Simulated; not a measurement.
# Amorphous carbon (207 atoms): a short ab initio trajectory, part 2 of 2

Aim: follow amorphous carbon (207 atoms) for a short time with forces from DFT, then look at structure and electrons in the last frame.

Kohn-Sham DFT, PBE, PAW (set soft_2), plane waves.

The cell: 207 C. The quench rate of 200 K/ps far exceeds what a furnace or splat quench reaches. The network of bonds at the start is that of the classical potential that made the cell. The Brillouin zone is sampled at Γ only, in a cell whose shortest periodic width is 13 Å.

So far. Step 2 (Dynamics started at 400 K): Over the second half of 46 fs the temperature averages 888 K, rising from about 815 to 903 K (means over the first and last quarter of that half). The conserved energy stays within 0.40 meV/atom, peak to peak. The atoms reach a mean square displacement of 0.10 Å² at the end; the farthest move is 1.20 Å. The mean temperature of 888 K lies well off the 400 K of the input, so the thermostat hasn't yet brought the run to equilibrium.

### 4. Single point at the last frame

The last frame is solved again with fuller output, to read the electronic structure of a thermally displaced geometry.

input.yaml reads:

```yaml
crystal:
  lattice:
    - [12.7222, 0.0, 0.0]
    - [0.0, 12.7222, 0.0]
    - [0.0, 0.0, 12.7222]
  atoms:
    - { symbol: C, position: [0.24185, 0.09565, 0.37107] }
    - { symbol: C, position: [0.6214, 0.92529, 0.49627] }
    - { symbol: C, position: [0.65356, 0.7568, 0.02877] }
    - { symbol: C, position: [0.02161, 0.52515, 0.28911] }
    - { symbol: C, position: [0.8985, 0.11079, 0.32643] }
    - { symbol: C, position: [0.71825, 0.21818, 0.40513] }
    - { symbol: C, position: [0.65695, 0.40479, 0.44009] }
    - { symbol: C, position: [0.98791, 0.09721, 0.74297] }
    - { symbol: C, position: [0.74746, 0.8476, 0.65579] }
    - { symbol: C, position: [0.53406, 0.97464, 0.9218] }
    - { symbol: C, position: [0.94764, 0.27121, 0.64193] }
    - { symbol: C, position: [0.55293, 0.73489, 0.42815] }
    - { symbol: C, position: [0.10563, 0.81142, 0.13397] }
    - { symbol: C, position: [0.37297, 0.34341, 0.27411] }
    - { symbol: C, position: [0.35506, 0.23471, 0.47583] }
    - { symbol: C, position: [0.78147, 0.03262, 0.65927] }
    - { symbol: C, position: [0.61963, 0.01154, 0.01449] }
    - { symbol: C, position: [0.68488, 0.40492, 0.0956] }
    - { symbol: C, position: [0.5079, 0.54937, 0.90548] }
    - { symbol: C, position: [0.66716, 0.65705, 0.97015] }
    - { symbol: C, position: [0.05259, 0.37876, 0.05673] }
    - { symbol: C, position: [0.12596, 0.2531, 0.51889] }
    - { symbol: C, position: [0.9218, 0.16987, 0.69002] }
    - { symbol: C, position: [0.75233, 0.06177, 0.21173] }
    - { symbol: C, position: [0.86905, 0.938, 0.80255] }
    - { symbol: C, position: [0.13573, 0.55366, 0.13574] }
    - { symbol: C, position: [0.4002, 0.28981, 0.8168] }
    - { symbol: C, position: [0.14319, 0.70035, 0.77183] }
    - { symbol: C, position: [0.66769, 0.5932, 0.72921] }
    - { symbol: C, position: [0.49508, 0.96381, 0.16228] }
    - { symbol: C, position: [0.94617, 0.44994, 0.74227] }
    - { symbol: C, position: [0.74831, 0.81061, 0.06707] }
    [... 169 atom lines left out ...]
    - { symbol: C, position: [0.25846, 0.91052, 0.8907] }
    - { symbol: C, position: [0.09463, 0.28969, 0.23883] }
    - { symbol: C, position: [0.44771, 0.38369, 0.77484] }
    - { symbol: C, position: [0.32486, 0.88958, 0.26771] }
    - { symbol: C, position: [0.17178, 0.64013, 0.67452] }
    - { symbol: C, position: [0.24214, 0.58986, 0.12028] }
kpoints:
  mp_grid: { grid: [1, 1, 1] }
hamiltonian:
  xc: pbe
scf:
  occupations: { method: fermi_dirac, width: 0.05 }
output:
  forces: true
  stress: true
  populations: true
  dos:
    method: { smearing: { sigma: 0.08 } }
    de: 0.1
    projected: { site_lists: { C: [C] } }
  eigenvalues: true
  write_density: true
  write_potential: true
  volumetric_format: npy
```

On the command line:

```
> dft run input.yaml --threads 4 --pin off --max-ram 8192MiB --backend cpu --events-out ev --progress --plain --runs-dir out
```

Numbers of over 12 decimals in the logs are rounded to 6 here.

Log:

```text
[...]
Crystal: 207 atoms, lattice volume = 2059.144 Å³
Basis set: ecut = 420 eV, 40243 PW (Γ), exchange–correlation on 180×180×180 points (8 copies of the dense FFT grid, shifted against one another)
Bands: 621, of which v1, the nominal top of the filled ones, is band 414 counted from 1 (413 counted from 0)
Symmetry: 1 space group operations
[...]
k-points: 1
[...]
SCF iter   1: F=—  HF=-51736.908564 eV  |F-HF|=—  |Δ(HF+E_count)|=         —  Δρ=1.34e-2  dr2=5.85e0  ethr=1.77e-3  ⟨swp⟩=5.0  Hψ=2485  notcnv=0  defer=164
[...]
SCF iter  12: F=-51736.121641 eV  HF=-51736.121642 eV  |F-HF|=3.16e-8  |Δ(HF+E_count)|=   7.68e-9  Δρ=1.20e-6  dr2=4.37e-8  ethr=1.21e-11  ⟨swp⟩=26.0  Hψ=5459  notcnv=0
SCF 1 converged in 12 iterations: F = -51736.121641 eV  dr2 = 4.37e-8
[...]
SCF converged after 12 iterations
Free energy (F): -51736.121641 eV
[...]
Internal energy: -51735.857315 eV  (E = F + TS)
E sigma→0 (E₀):  -51735.989478 eV
Entropy (-TS):   -0.264326 eV (-1.277 meV/atom)
Fermi energy:    5.625401 eV
[...]
--- Forces (eV/Å), atoms counted from 1 ---
  atom   1  C     -0.77648178     0.55364774    -0.07895440
  atom   2  C     -0.15913471    -3.65531819    -1.11870332
  atom   3  C      1.88538996    -4.27051985    -0.95896237
  atom   4  C     -1.56906799    -1.18879489     0.79391003
  atom   5  C     -1.34415294     2.92287005     2.18400851
  atom   6  C      2.05678287    -1.95919154    -1.04392570
  atom   7  C     -0.09716096    -0.18467657     0.67416582
  atom   8  C     -0.90128283    -0.34975790     0.49430923
  atom   9  C      2.80258548     0.65138358    -0.93557733
  atom  10  C      0.24793057    -1.31978776     0.44921580
  atom  11  C     -0.49936369    -0.35137046     0.00883963
  atom  12  C      0.43468063     0.02424344     1.15567821
  atom  13  C     -0.77696985    -2.87343924    -3.43366164
  atom  14  C      0.56743718    -0.67763831     0.34308922
[...]
atom 206  C     -2.15535803     0.20120547     1.96944285
  atom 207  C      1.45116240     0.71710487    -1.07267146
  max |Σ_I F_I| component: 5.31e-5 eV/Å
--- Stress (GPa, compression-positive) ---
      -12.739819       1.213350       0.106535
        1.213350     -13.838568       0.626073
        0.106535       0.626073     -13.744950
  P = ⅓ Tr σ = -13.4411 GPa (-134.411 kbar)
--- Band table (eV) ---
[...]
--- Löwdin populations: 207 sites ---
  site symbol       q [e]
     0      C      3.9609
     1      C      3.9848
     2      C      3.9810
[...]
206      C      3.9500
  spilling = 0.008864 (of n_electrons = 828.000000)
```

The job ended after 65 s (4 threads of Arm Neoverse V2, shared host; peak memory 3.3 GiB; 4.2 min of CPU time).

Numbers from this run:

| Property | Result |
| --- | --- |
| free energy | -51736.1216 eV |
| free energy per atom | -249.9330 eV/atom |
| SCF cycles | 12 |
| pressure | -13.44 GPa |
| r.m.s. force component | 1.416 eV/Å |
| longest force | 5.905 eV/Å |
| Fermi energy | 5.625 eV |
| levels partly filled by over 2 per cent | 5 |
| spilling of the projection | 0.008864 |

Neighbours are counted within 1.85 Å (C-C), the cutoffs taken from the dynamics.

Length of the force by element and coordination:

| element | coordination | atoms | mean length of the force (eV/Å) | spread | least | most |
| --- | --- | --- | --- | --- | --- | --- |
| C | all | 207 | 2.19 | 1.11 | 0.375 | 5.91 |
| C | 2 | 15 | 3.11 | 1.35 | 1.41 | 5.91 |
| C | 3 | 182 | 2.10 | 1.04 | 0.375 | 5.81 |
| C | 4 | 10 | 2.42 | 1.27 | 0.928 | 5.26 |

The mean of these charges, 0.035 e, is only the charge that the projection spills.

Löwdin charges by element and coordination (they lack the spilled electrons, 0.035 e an atom on average):

| element | coordination | atoms | mean charge (e) | spread | least | most |
| --- | --- | --- | --- | --- | --- | --- |
| C | all | 207 | 0.0355 | 0.0308 | -0.0726 | 0.166 |
| C | 2 | 15 | 0.0344 | 0.0565 | -0.0726 | 0.166 |
| C | 3 | 182 | 0.0345 | 0.0281 | -0.0425 | 0.156 |
| C | 4 | 10 | 0.0538 | 0.0086 | 0.0389 | 0.0649 |

Density of states as counts of states in windows of 1 eV (from the Fermi level), total and the larger projections:

| from (eV) | to (eV) | total | C p | C s |
| --- | --- | --- | --- | --- |
| -14 | -13 | 33.6 | 16.4 | 16.9 |
| -13 | -12 | 31.2 | 17.3 | 13.6 |
| -12 | -11 | 36.6 | 23.1 | 13.2 |
| -11 | -10 | 35.9 | 25.4 | 10.2 |
| -10 | -9 | 39.1 | 30.5 | 8.2 |
| -9 | -8 | 51.6 | 44.6 | 6.5 |
| -8 | -7 | 66.5 | 60.6 | 5.3 |
| -7 | -6 | 66.0 | 61.5 | 4.0 |
| -6 | -5 | 61.0 | 57.4 | 3.3 |
| -5 | -4 | 52.8 | 50.0 | 2.5 |
| -4 | -3 | 45.1 | 42.9 | 2.1 |
| -3 | -2 | 51.2 | 48.7 | 2.3 |
| -2 | -1 | 47.7 | 45.3 | 2.1 |
| -1 | 0 | 46.0 | 43.2 | 2.3 |
| 0 | 1 | 37.0 | 34.3 | 2.2 |
| 1 | 2 | 38.9 | 35.8 | 2.2 |
| 2 | 3 | 42.5 | 38.4 | 2.9 |
| 3 | 4 | 43.6 | 37.9 | 3.7 |
| 4 | 5 | 35.8 | 28.7 | 4.3 |

The curve was stored every 0.10 eV, coarse against its broadening of 0.08 eV, so these counts are rough.

Between -20 and -14 eV lie 162 more states.

The levels nearest the highest filled one (over half full), pooled over k-points and spins:

| level less the highest filled one (eV) | occupation |
| --- | --- |
| -0.274 | 2.00 |
| -0.190 | 1.97 |
| -0.178 | 1.97 |
| -0.169 | 1.96 |
| -0.0833 | 1.80 |
| 0 | 1.26 |
| 0.0718 | 0.58 |
| 0.111 | 0.316 |
| 0.176 | 0.096 |
| 0.230 | 0.034 |
| 0.302 | 0.008 |
| 0.351 | 0.003 |

Electrostatic potential energy in the ab plane at fractional z = 0.274, with atoms of C within 0.2 Å of it. With pseudopotentials it is smooth inside the atoms' cores, unlike the true potential.

Ten even steps from '0' (-52 eV) to '9' (10 eV), each cell a mean:
```
6447999733788882005899999999999887458
3005888622642485337999999999999996347
6347888888710179999999999999999999888
9999999999864579999999999999999999999
9999999999996237999999999986579999999
9999999999997458999999987750038999999
9999999999988899999999851143268999999
9999999988646899999998851168899999999
9999998535535778999999888899999999999
8888656102786103899999999999975578888
3145004657896103899988999999840048766
2147557999999878899999999874463378887
7789999999999999999999998840048899999
9999999999999999999999999974479999999
9988999999998436899999999998899999999
9876789999986002899999999999988999999
9963378888435546999999999999975689999
9985577566003899999999999999875689999
9999998667657999999999999999864689999
9999999989999999999999999999876789999
9999999888999999999999999999998887799
9999998523799999999999865788888766799
9999998301699999999998742688886003899
9999999756899997568999877899996104889
```
Columns run along a (12.7 Å; values clipped at the 3rd and 97th percentile), rows up along b (12.7 Å). Atoms in or near the plane, at fractional coordinates: C at (0.02, 0.53), C at (0.37, 0.34), C at (0.75, 0.75), C at (0.37, 0.57), C at (0.04, 0.92), C at (0.44, 0.96), C at (0.29, 0.26), C at (0.86, 0.03), C at (0.83, 0.54), C at (0.66, 0.70), C at (0.22, 0.06), C at (0.74, 0.46), C at (0.32, 0.89).

Valence density in the ab plane at fractional z = 0.274, with atoms of C within 0.2 Å of it. It is the smooth field of the valence electrons, not physical close to the nuclei.

Ten even steps from '0' (0.0 e/Å³) to '9' (2.0 e/Å³), each cell a mean:
```
5542101366422236885200000000001246654
8886222467876556653100000000000014556
4564322223588742110000000000000001222
0111111000147741100000000000000000000
0000000000025753110000000123431000000
0000000000013542100000013478862000000
0000000000122211000001257998641000000
0000000123554210000012357753210000000
0000013468766531000011222210001100000
3223458987435885200011100000135532223
8778888653213686311122100001268864457
8776543110001232211111111235787642235
3321110000000000000000112368873210012
0100000000000111000000001246631000000
0122100000002464200000000013311000000
0246521000136887310000000001111100000
0258742223578753100000000000135420000
0124444468987310000000000000258620000
0001112344443100000000000000267520000
0000001111110000000000000000234321100
0000001222100000000000111101111233210
0000002576310000000001355322222366410
0000002687410000110002587432235898310
0000001466210012442101243211124787311
```
Columns run along a (12.7 Å), rows up along b (12.7 Å). Atoms in or near the plane, at fractional coordinates: C at (0.02, 0.53), C at (0.37, 0.34), C at (0.75, 0.75), C at (0.37, 0.57), C at (0.04, 0.92), C at (0.44, 0.96), C at (0.29, 0.26), C at (0.86, 0.03), C at (0.83, 0.54), C at (0.66, 0.70), C at (0.22, 0.06), C at (0.74, 0.46), C at (0.32, 0.89).

Löwdin charges run from -0.07 to +0.17 e, about a mean that is the spilled charge alone. Within 0.4 eV of the Fermi level the largest share is C p (94 % of the projected weight).

Local excerpt of 9 atoms (numbers count through the whole input) about C16, which has 2 bonded neighbours where the commonest count for C is 3; x, y, z are measured from there.

| atom | x | y | z | distance (Å) | bonds | Löwdin charge (e) | Fx | Fy | Fz (eV/Å) |
| --- | --- | --- | --- | --- | --- | --- | --- | --- | --- |
| C16 | 0.00 | 0.00 | 0.00 | 0.00 | 2 | 0.06 | -0.89 | -0.86 | -1.75 |
| C71 | 0.47 | -1.18 | 0.52 | 1.37 | 3 | 0.02 | -0.53 | -1.72 | 0.34 |
| C80 | 0.34 | 1.34 | 0.06 | 1.39 | 3 | 0.00 | 0.78 | 0.62 | 0.76 |
| C137 | -1.66 | -0.33 | -0.92 | 1.92 | 3 | 0.04 | -0.01 | -0.87 | 0.55 |
| C9 | -0.43 | -2.35 | -0.04 | 2.39 | 3 | 0.05 | 2.80 | 0.65 | -0.94 |
| C148 | -0.73 | 2.34 | -0.05 | 2.45 | 3 | 0.04 | -1.36 | 1.32 | 0.86 |
| C25 | 1.11 | -1.20 | 1.82 | 2.45 | 3 | 0.05 | -0.07 | -0.10 | 1.21 |
| C23 | 1.79 | 1.75 | 0.39 | 2.53 | 3 | 0.06 | -0.95 | -0.30 | -1.43 |
| C196 | -2.32 | -0.96 | 0.36 | 2.54 | 3 | 0.04 | -0.54 | -0.19 | -1.46 |

The column of bonds counts only the pairs C-C within 1.85 Å; other neighbours, such as metal atoms beside each other in a compound, aren't counted, and periodic images can show an atom twice.

### 5. Outcome

| Property | Result |
| --- | --- |
| mean temperature, second half | 888 K |
| temperature swing, second half | 49.57 K |
| slope of the conserved energy against time, by least squares | -3.969 meV/atom/ps |
| free energy per atom | -249.9330 eV/atom |
| pressure | -13.44 GPa |
| r.m.s. force component | 1.416 eV/Å |
| wall time of the 2 DFT runs | 21 min |

**Reading.** Over the second half of 46 fs the temperature averages 888 K, rising from about 815 to 903 K (means over the first and last quarter of that half). The conserved energy stays within 0.40 meV/atom, peak to peak. The mean temperature of 888 K lies well off the 400 K of the input, so the thermostat hasn't yet brought the run to equilibrium. The count of bonds goes from 309 in the first frame to 308 in the last, by one set of cutoffs: 6 pairs passed out of them and 5 came within. The run spans 0.05 ps, too short for its means to be equilibrium values. Counting bonds as in the table, 88 % of C atoms have 3 bonded neighbours. Read as hybridisation, 5 % of the carbon is sp3 and 88 % sp2.

Counting bands leaves a spacing of only 0.072 eV (at Γ alone), which the smearing bridges: 5 levels are partly filled by over 2 %, so a gap, if any, is small at this level.

**Limits.** The network of bonds at the start is that of the classical potential that made the cell; in DFT 6 of its 309 bonded pairs passed out of the cutoffs and 5 came within them. The pressure of -13 GPa is that of one thermal frame at a volume set beforehand, without the kinetic term.

[Logs are printed without paths, hosts, clocks, repeated set-up lines and the standing remarks that a program may print on its own settings, such as how far it seeks lower states.]

[Hosts, paths, dates, database ids (printed as entryN), source tags and the programs' standing remarks are cut or masked in the printed files.]
